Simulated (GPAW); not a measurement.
# Work function of 1T-SnSSe monolayer at several levels

Aim: the work function of both faces of 1T-SnSSe monolayer, and its spread over functionals and bases. Where a layer proves gapped, the work function hangs on where the smearing puts the Fermi level, and the band edges take its place.

Calculated with GPAW 26.7.0; GPAW, PAW setups; layer in a repeated cell with vacuum, relaxation of atoms and in-plane cell, in the first sound run; inputs show where later runs differ.

### 1. The starting structure

The cell holds 3 atoms: 1 Se, 1 Sn and 1 S. Its edges and angles: a = 3.785 Å, b = 3.785 Å, c = 18.048 Å, α = 90.0°, β = 90.0°, γ = 120.0°. Vacuum lies along c.

### 2. Relaxation

Forces are removed first; all later runs use this geometry.

run.py reads:

```python
import json
import numpy as np
from ase import Atoms
from ase.filters import FrechetCellFilter
from ase.optimize import BFGS
from gpaw import GPAW, PW

slab = Atoms(
    ['Se', 'Sn', 'S'],
    positions=[
        [1.89250, 1.09264, 8.00000],
        [0.00000, 0.00000, 9.15344],
        [-0.00000, 2.18527, 10.04787]],
    cell=[[3.785, 0.0, 0.0], [-1.8925, 3.27791, 0.0], [0.0, 0.0, 18.0479]],
    pbc=[True, True, True])

slab.calc = GPAW(mode=PW(600), xc='PBE', kpts={'size': (9, 9, 1), 'gamma': True},
                 occupations={'name': 'fermi-dirac', 'width': 0.05}, nbands='200%',
                 convergence={'density': 1e-05}, maxiter=200,
                 symmetry={'tolerance': 1e-3}, txt='slab.txt')
result = {}
# The in-plane cell is free; stress needs a cell that repeats along all three vectors
path = []
opt = BFGS(FrechetCellFilter(slab, mask=[1, 1, 0, 0, 0, 1]), maxstep=0.2)
opt.attach(lambda: path.append((slab.get_potential_energy(), slab.positions.tolist(), slab.get_forces().tolist())))
result['relaxed'] = bool(opt.run(fmax=0.02, steps=45))
result['path'] = path
result['cell'] = slab.cell.tolist()
print('in-plane lattice', slab.cell.cellpar().round(4)[[0, 1, 5]])
energy = slab.get_potential_energy()
fermi = slab.calc.get_fermi_level()
v = slab.calc.get_electrostatic_potential().mean((0, 1)) - fermi
n = slab.calc.get_pseudo_density().mean((0, 1))
L = slab.cell[2, 2]
z = np.arange(len(v)) * L / len(v)
low, high = slab.positions[:, 2].min(), slab.positions[:, 2].max()
below, above = np.interp([low - 5.8, high + 5.8], z, v)
slopes = [np.interp(x, z, np.gradient(v, z)) for x in (low - 5.8, high + 5.8)]
eps = np.array([[slab.calc.get_eigenvalues(k, s) for k in range(len(slab.calc.get_ibz_k_points()))]
                for s in range(slab.calc.get_number_of_spins())]) - fermi
top, bottom = eps[eps < 0].max(), eps[eps > 0].min()
dipole = slab.get_dipole_moment()[2]
print(f'energy {energy:.4f} eV, Fermi level {fermi:.4f} eV, dipole {dipole:.5f} e A')
print(f'potential 5.8 A off the faces, from the Fermi level: lower {below:.4f} eV, upper {above:.4f} eV')
print(f'slope of the potential there: lower {slopes[0]:.5f}, upper {slopes[1]:.5f} eV/A')
print(f'nearest levels on the mesh: {top:.4f} and {bottom:.4f} eV')
print('magnetic moment', round(slab.get_magnetic_moment(), 3))
result.update(energy=energy, fermi=fermi, dipole=dipole, below=below, above=above, slopes=slopes, edges=[top, bottom],
              z=z.tolist(), v=v.tolist(), n=n.tolist(), positions=slab.positions.tolist(),
              forces=slab.get_forces(apply_constraint=False).tolist(), moments=slab.get_magnetic_moments().tolist())
json.dump(result, open('result.json', 'w'))
```

On the command line:

```console
$ OMP_NUM_THREADS=1 OPENBLAS_NUM_THREADS=1 python run.py
```

What it wrote:

```text
Step          Energy          fmax
BFGS:    0      -10.023617        5.205876
BFGS:    1      -11.199655        3.625857
BFGS:    2      -12.161005        1.676422
BFGS:    3      -12.313116        0.986805
BFGS:    4      -12.374845        0.921521
BFGS:    5      -12.440333        1.104988
BFGS:    6      -12.533251        1.078844
BFGS:    7      -12.622398        0.737424
BFGS:    8      -12.696544        0.413280
BFGS:    9      -12.704885        0.190312
BFGS:   10      -12.705721        0.111110
BFGS:   11      -12.706190        0.003885
in-plane lattice [  3.7808   3.7808 120.    ]
energy -12.7062 eV, Fermi level -2.0919 eV, dipole -0.03154 e A
potential 5.8 A off the faces, from the Fermi level: lower 5.6771 eV, upper 5.7635 eV
slope of the potential there: lower -0.02558, upper -0.02558 eV/A
nearest levels on the mesh: -0.5234 and 0.5176 eV
magnetic moment 0.0
```

Run time: 10 min. Hardware: 1 thread of Arm Neoverse V1, shared host; peak memory 0.39 GiB.

This step gave:

| Property | Result |
| --- | --- |
| dipole along the normal | -0.03154 e·Å |
| levels nearest the Fermi level on the mesh | -0.5234, 0.5176 eV from the Fermi level |

Table of electrostatic potential energy of an electron (without an applied field's), less the Fermi level, planar mean by z:

| z (Å) | electrostatic potential energy of an electron (without an applied field's), less the Fermi level, planar mean (eV) |
| --- | --- |
| 0.0 | 5.72 |
| 0.5 | 5.71 |
| 1.0 | 5.70 |
| 1.5 | 5.68 |
| 2.0 | 5.67 |
| 2.5 | 5.66 |
| 3.0 | 5.64 |
| 3.5 | 5.63 |
| 4.0 | 5.62 |
| 4.5 | 5.60 |
| 5.0 | 5.57 |
| 5.5 | 5.47 |
| 6.0 | 5.09 |
| 6.5 | 3.44 |
| 7.0 | -3.16 |
| 7.5 | -14.4 |
| 8.0 | -5.96 |
| 8.5 | -5.69 |
| 9.0 | -14.5 |
| 9.5 | -10.1 |
| 10.0 | -5.04 |
| 10.5 | -12.2 |
| 11.0 | -3.20 |
| 11.5 | 3.75 |
| 12.0 | 5.42 |
| 12.5 | 5.77 |
| 13.0 | 5.83 |
| 13.5 | 5.83 |
| 14.0 | 5.82 |
| 14.5 | 5.81 |
| 15.0 | 5.80 |
| 15.5 | 5.79 |
| 16.0 | 5.77 |
| 16.5 | 5.76 |
| 17.0 | 5.75 |
| 17.5 | 5.73 |

Table of pseudo valence density, planar mean by z:

| z (Å) | pseudo valence density, planar mean (e/Å³) |
| --- | --- |
| 0.00 | 0 |
| 0.52 | 0 |
| 1.03 | 0 |
| 1.38 | 0 |
| 1.89 | 0 |
| 2.41 | 0 |
| 2.92 | 2.0e-6 |
| 3.44 | 1.2e-5 |
| 3.78 | 3.1e-5 |
| 4.30 | 1.5e-4 |
| 4.81 | 6.7e-4 |
| 5.33 | 0.00312 |
| 5.84 | 0.0147 |
| 6.36 | 0.0670 |
| 6.70 | 0.164 |
| 7.22 | 0.282 |
| 7.73 | 0.294 |
| 8.25 | 0.341 |
| 8.77 | 0.676 |
| 9.11 | 1.18 |
| 9.63 | 0.486 |
| 10.14 | 0.378 |
| 10.66 | 0.286 |
| 11.17 | 0.227 |
| 11.52 | 0.103 |
| 12.03 | 0.0219 |
| 12.55 | 0.00436 |
| 13.06 | 8.9e-4 |
| 13.58 | 1.8e-4 |
| 14.09 | 3.8e-5 |
| 14.44 | 1.4e-5 |
| 14.95 | 2.5e-6 |
| 15.47 | 0 |
| 15.99 | 0 |
| 16.50 | 0 |
| 16.84 | 0 |
| 17.36 | 0 |
| 17.88 | 0 |

The relaxation lowered the energy of the cell by 2.68 eV (energies extrapolated to zero smearing; the optimiser's log prints free energies). The largest force left on a free atom is 0.0039 eV/Å.

### 3. The slab's potential

The work function is the vacuum plateau of the electrostatic potential less the Fermi level; a dipole layer lets the two faces have plateaus of their own.

This step: GPAW, PAW setups; slab in vacuum (GPAW 26.7.0).

The cell differs from the one that the last finished run ended in (c 18.048 → 19.070 Å).

Edit run.py of step 2 so:

```diff
@@ -3,4 +3,2 @@
 from ase import Atoms
-from ase.filters import FrechetCellFilter
-from ase.optimize import BFGS
 from gpaw import GPAW, PW
@@ -10,21 +8,14 @@
     positions=[
-        [1.89250, 1.09264, 8.00000],
-        [0.00000, 0.00000, 9.15344],
-        [-0.00000, 2.18527, 10.04787]],
-    cell=[[3.785, 0.0, 0.0], [-1.8925, 3.27791, 0.0], [0.0, 0.0, 18.0479]],
-    pbc=[True, True, True])
+        [1.89039, 1.09142, 8.00000],
+        [0.00000, -0.00000, 9.61268],
+        [-0.00000, 2.18283, 11.06959]],
+    cell=[[3.78077, -0.0, 0.0], [-1.89039, 3.27425, 0.0], [0.0, 0.0, 19.0696]],
+    pbc=[True, True, False])
 
-slab.calc = GPAW(mode=PW(600), xc='PBE', kpts={'size': (9, 9, 1), 'gamma': True},
+slab.calc = GPAW(mode=PW(400), xc='PBE', kpts={'size': (9, 9, 1), 'gamma': True},
                  occupations={'name': 'fermi-dirac', 'width': 0.05}, nbands='200%',
                  convergence={'density': 1e-05}, maxiter=200,
+                 poissonsolver={'dipolelayer': 'xy'},
                  symmetry={'tolerance': 1e-3}, txt='slab.txt')
 result = {}
-# The in-plane cell is free; stress needs a cell that repeats along all three vectors
-path = []
-opt = BFGS(FrechetCellFilter(slab, mask=[1, 1, 0, 0, 0, 1]), maxstep=0.2)
-opt.attach(lambda: path.append((slab.get_potential_energy(), slab.positions.tolist(), slab.get_forces().tolist())))
-result['relaxed'] = bool(opt.run(fmax=0.02, steps=45))
-result['path'] = path
-result['cell'] = slab.cell.tolist()
-print('in-plane lattice', slab.cell.cellpar().round(4)[[0, 1, 5]])
 energy = slab.get_potential_energy()
```

What it wrote:

```text
energy -12.5563 eV, Fermi level -2.2905 eV, dipole -0.02286 e A
potential 5.8 A off the faces, from the Fermi level: lower 5.5591 eV, upper 5.8923 eV
slope of the potential there: lower -0.00004, upper 0.00002 eV/A
nearest levels on the mesh: -0.5228 and 0.5168 eV
magnetic moment 0.0
```

Run time: 27 s. Hardware: 1 thread; peak memory 0.2 GiB.

Numbers from this step:

* dipole along the normal: -0.02286 e·Å
* levels nearest the Fermi level on the mesh: -0.5228, 0.5168 eV from the Fermi level
* upper work function: 5.892 eV
* lower work function: 5.559 eV
* upper ionisation energy: 6.415 eV

The electrostatic potential energy of an electron (without an applied field's), less the Fermi level, planar mean by z:

z (Å), electrostatic potential energy of an electron (without an applied field's), less the Fermi level, planar mean (eV) and a bar from the least value:
```
        0        5.7 ##############################
        1        5.6 ##############################
        2        5.6 ##############################
        3        5.6 ##############################
        4        5.6 ##############################
        5        5.6 #############################
        6        5.4 #############################
        7        3.4 ##########################
        8      -14.3 
        9       -5.8 #############
       10      -10.0 ######
       11      -12.2 ###
       12        3.8 ###########################
       13        5.8 ##############################
       14        5.9 ##############################
       15        5.9 ##############################
       16        5.9 ##############################
       17        5.9 ##############################
       18        5.9 ##############################
```

The pseudo valence density, planar mean by z:

| z (Å) | pseudo valence density, planar mean (e/Å³) |
| --- | --- |
| 0.00 | 0 |
| 0.64 | 0 |
| 1.27 | 0 |
| 1.91 | 0 |
| 2.54 | 0 |
| 3.18 | 0 |
| 3.81 | 9.5e-6 |
| 4.45 | 5.2e-5 |
| 5.30 | 6.6e-4 |
| 5.93 | 0.00438 |
| 6.57 | 0.0294 |
| 7.20 | 0.167 |
| 7.84 | 0.219 |
| 8.48 | 0.366 |
| 9.11 | 0.469 |
| 9.75 | 1.08 |
| 10.38 | 0.378 |
| 11.02 | 0.300 |
| 11.65 | 0.231 |
| 12.29 | 0.0453 |
| 12.93 | 0.00624 |
| 13.56 | 8.7e-4 |
| 14.41 | 6.5e-5 |
| 15.04 | 9.0e-6 |
| 15.68 | 1.5e-6 |
| 16.32 | 0 |
| 16.95 | 0 |
| 17.59 | 0 |
| 18.22 | 0 |
| 18.86 | 0 |

The layer is gapped, so the Fermi level lies somewhere inside the gap, set by smearing and numerics, and these work functions are no property of the material; the band edges below the vacuum level are. The potential is flat to 3.8e-5 eV/Å where it is read, so the vacuum is wide enough.

### 4. Self-consistent run: xc = "RPBE"

The same geometry under RPBE, to see how far the functional moves the levels against the vacuum.

Edit run.py of step 3 so:

```diff
@@ -14,3 +14,3 @@
 
-slab.calc = GPAW(mode=PW(400), xc='PBE', kpts={'size': (9, 9, 1), 'gamma': True},
+slab.calc = GPAW(mode=PW(400), xc='RPBE', kpts={'size': (9, 9, 1), 'gamma': True},
                  occupations={'name': 'fermi-dirac', 'width': 0.05}, nbands='200%',
```

What it wrote:

```text
energy -11.6605 eV, Fermi level -2.1802 eV, dipole -0.02360 e A
potential 5.8 A off the faces, from the Fermi level: lower 5.4474 eV, upper 5.7914 eV
slope of the potential there: lower -0.00004, upper 0.00002 eV/A
nearest levels on the mesh: -0.5601 and 0.5544 eV
magnetic moment 0.0
```

Wall time 29 s (1 thread); peak memory 0.2 GiB.

This step gave:

```yaml
dipole_along_the_normal: -0.02360 e·Å
levels_nearest_the_fermi_level_on_the_mesh: -0.5601, 0.5544 eV from the Fermi level
upper_work_function: 5.791 eV
lower_work_function: 5.447 eV
upper_ionisation_energy: 6.352 eV
```

The electrostatic potential energy of an electron (without an applied field's), less the Fermi level, planar mean by z:

| z (Å) | electrostatic potential energy of an electron (without an applied field's), less the Fermi level, planar mean (eV) |
| --- | --- |
| 0 | 5.62 |
| 1 | 5.45 |
| 2 | 5.45 |
| 3 | 5.45 |
| 4 | 5.45 |
| 5 | 5.44 |
| 6 | 5.33 |
| 7 | 3.29 |
| 8 | -14.4 |
| 9 | -5.92 |
| 10 | -10.2 |
| 11 | -12.3 |
| 12 | 3.69 |
| 13 | 5.69 |
| 14 | 5.79 |
| 15 | 5.79 |
| 16 | 5.79 |
| 17 | 5.79 |
| 18 | 5.79 |

Table of pseudo valence density, planar mean by z:

| z (Å) | pseudo valence density, planar mean (e/Å³) |
| --- | --- |
| 0.00 | 0 |
| 0.42 | 0 |
| 1.06 | 0 |
| 1.48 | 0 |
| 2.12 | 0 |
| 2.54 | 0 |
| 2.97 | 1.3e-6 |
| 3.60 | 4.0e-6 |
| 4.03 | 1.5e-5 |
| 4.66 | 1.1e-4 |
| 5.09 | 3.8e-4 |
| 5.51 | 0.00128 |
| 6.14 | 0.00818 |
| 6.57 | 0.0292 |
| 7.20 | 0.167 |
| 7.63 | 0.299 |
| 8.05 | 0.184 |
| 8.69 | 0.345 |
| 9.11 | 0.468 |
| 9.75 | 1.08 |
| 10.17 | 0.444 |
| 10.81 | 0.364 |
| 11.23 | 0.294 |
| 11.65 | 0.232 |
| 12.29 | 0.0452 |
| 12.71 | 0.0120 |
| 13.35 | 0.00171 |
| 13.77 | 4.8e-4 |
| 14.20 | 1.3e-4 |
| 14.83 | 2.0e-5 |
| 15.26 | 5.8e-6 |
| 15.89 | 0 |
| 16.32 | 0 |
| 16.74 | 0 |
| 17.37 | 0 |
| 17.80 | 0 |
| 18.43 | 0 |
| 18.86 | 0 |

Force by atom:

| atom | x (eV/Å) | y (eV/Å) | z (eV/Å) | size |
| --- | --- | --- | --- | --- |
| Se1 | 0.000 | 0.000 | -0.167 | 0.167 |
| Sn2 | 0.000 | 0.000 | 0.020 | 0.020 |
| S3 | 0.000 | 0.000 | 0.147 | 0.147 |

The highest filled level lies 0.560 eV under the Fermi level, so the ionisation energy from the upper face is 5.791 + 0.560 = 6.352 eV, against 6.415 eV in the base run.

### 5. Self-consistent run: xc = "vdW-DF2"

The same geometry under vdW-DF2, to see how far the functional moves the levels against the vacuum (the van der Waals functionals take revPBE setups).

Edit run.py of step 4 so:

```diff
@@ -14,3 +14,3 @@
 
-slab.calc = GPAW(mode=PW(400), xc='RPBE', kpts={'size': (9, 9, 1), 'gamma': True},
+slab.calc = GPAW(mode=PW(400), xc='vdW-DF2', kpts={'size': (9, 9, 1), 'gamma': True},
                  occupations={'name': 'fermi-dirac', 'width': 0.05}, nbands='200%',
```

What it wrote:

```text
energy -204.9991 eV, Fermi level -2.5601 eV, dipole -0.02545 e A
potential 5.8 A off the faces, from the Fermi level: lower 5.9212 eV, upper 6.2924 eV
slope of the potential there: lower -0.00008, upper 0.00004 eV/A
nearest levels on the mesh: -0.4852 and 0.4823 eV
magnetic moment 0.0
```

Elapsed: 37 s, on 1 thread; peak memory 0.35 GiB.

Numbers from this step:

```
dipole along the normal                    : -0.02545 e·Å
levels nearest the Fermi level on the mesh : -0.4852, 0.4823 eV from the Fermi level
upper work function                        : 6.292 eV
lower work function                        : 5.921 eV
upper ionisation energy                    : 6.778 eV
```

The highest filled level lies 0.485 eV under the Fermi level, so the ionisation energy from the upper face is 6.292 + 0.485 = 6.778 eV, against 6.415 eV in the base run.

### 6. OptPBE vdW: xc = "optPBE-vdW"

The same geometry under optPBE-vdW, to see how far the functional moves the levels against the vacuum (the van der Waals functionals take revPBE setups).

Edit run.py of step 5 so:

```diff
@@ -14,3 +14,3 @@
 
-slab.calc = GPAW(mode=PW(400), xc='vdW-DF2', kpts={'size': (9, 9, 1), 'gamma': True},
+slab.calc = GPAW(mode=PW(400), xc='optPBE-vdW', kpts={'size': (9, 9, 1), 'gamma': True},
                  occupations={'name': 'fermi-dirac', 'width': 0.05}, nbands='200%',
```

What it wrote:

```text
energy -44.9795 eV, Fermi level -2.4490 eV, dipole -0.02361 e A
potential 5.8 A off the faces, from the Fermi level: lower 5.7685 eV, upper 6.1128 eV
slope of the potential there: lower -0.00004, upper 0.00002 eV/A
nearest levels on the mesh: -0.5249 and 0.5195 eV
magnetic moment 0.0
```

The job ended after 35 s (1 thread; peak memory 0.35 GiB).

Numbers from this step:

| Quantity | Value |
| --- | --- |
| dipole along the normal | -0.02361 e·Å |
| levels nearest the Fermi level on the mesh | -0.5249, 0.5195 eV from the Fermi level |
| upper work function | 6.113 eV |
| lower work function | 5.769 eV |
| upper ionisation energy | 6.638 eV |

The highest filled level lies 0.525 eV under the Fermi level, so the ionisation energy from the upper face is 6.113 + 0.525 = 6.638 eV, against 6.415 eV in the base run.

### 7. Self-consistent run: xc = "revPBE"

The same geometry under revPBE, to see how far the functional moves the levels against the vacuum.

Edit run.py of step 6 so:

```diff
@@ -14,3 +14,3 @@
 
-slab.calc = GPAW(mode=PW(400), xc='optPBE-vdW', kpts={'size': (9, 9, 1), 'gamma': True},
+slab.calc = GPAW(mode=PW(400), xc='revPBE', kpts={'size': (9, 9, 1), 'gamma': True},
                  occupations={'name': 'fermi-dirac', 'width': 0.05}, nbands='200%',
```

What it wrote:

```text
energy -11.7675 eV, Fermi level -2.1899 eV, dipole -0.02328 e A
potential 5.8 A off the faces, from the Fermi level: lower 5.4504 eV, upper 5.7898 eV
slope of the potential there: lower -0.00004, upper 0.00002 eV/A
nearest levels on the mesh: -0.5513 and 0.5456 eV
magnetic moment 0.0
```

Run time: 27 s. Hardware: 1 thread; peak memory 0.2 GiB.

This step gave:

| Property | Result |
| --- | --- |
| dipole along the normal | -0.02328 e·Å |
| levels nearest the Fermi level on the mesh | -0.5513, 0.5456 eV from the Fermi level |
| upper work function | 5.790 eV |
| lower work function | 5.450 eV |
| upper ionisation energy | 6.341 eV |

The highest filled level lies 0.551 eV under the Fermi level, so the ionisation energy from the upper face is 5.790 + 0.551 = 6.341 eV, against 6.415 eV in the base run.

[end of part 1 of 2]

[Logs are printed without paths, hosts, clocks, repeated set-up lines and the standing remarks that a program may print on its own settings, such as how far it seeks lower states.]

[Hosts, paths, dates, database ids (printed as entryN), source tags and the programs' standing remarks are cut or masked in the printed files.]
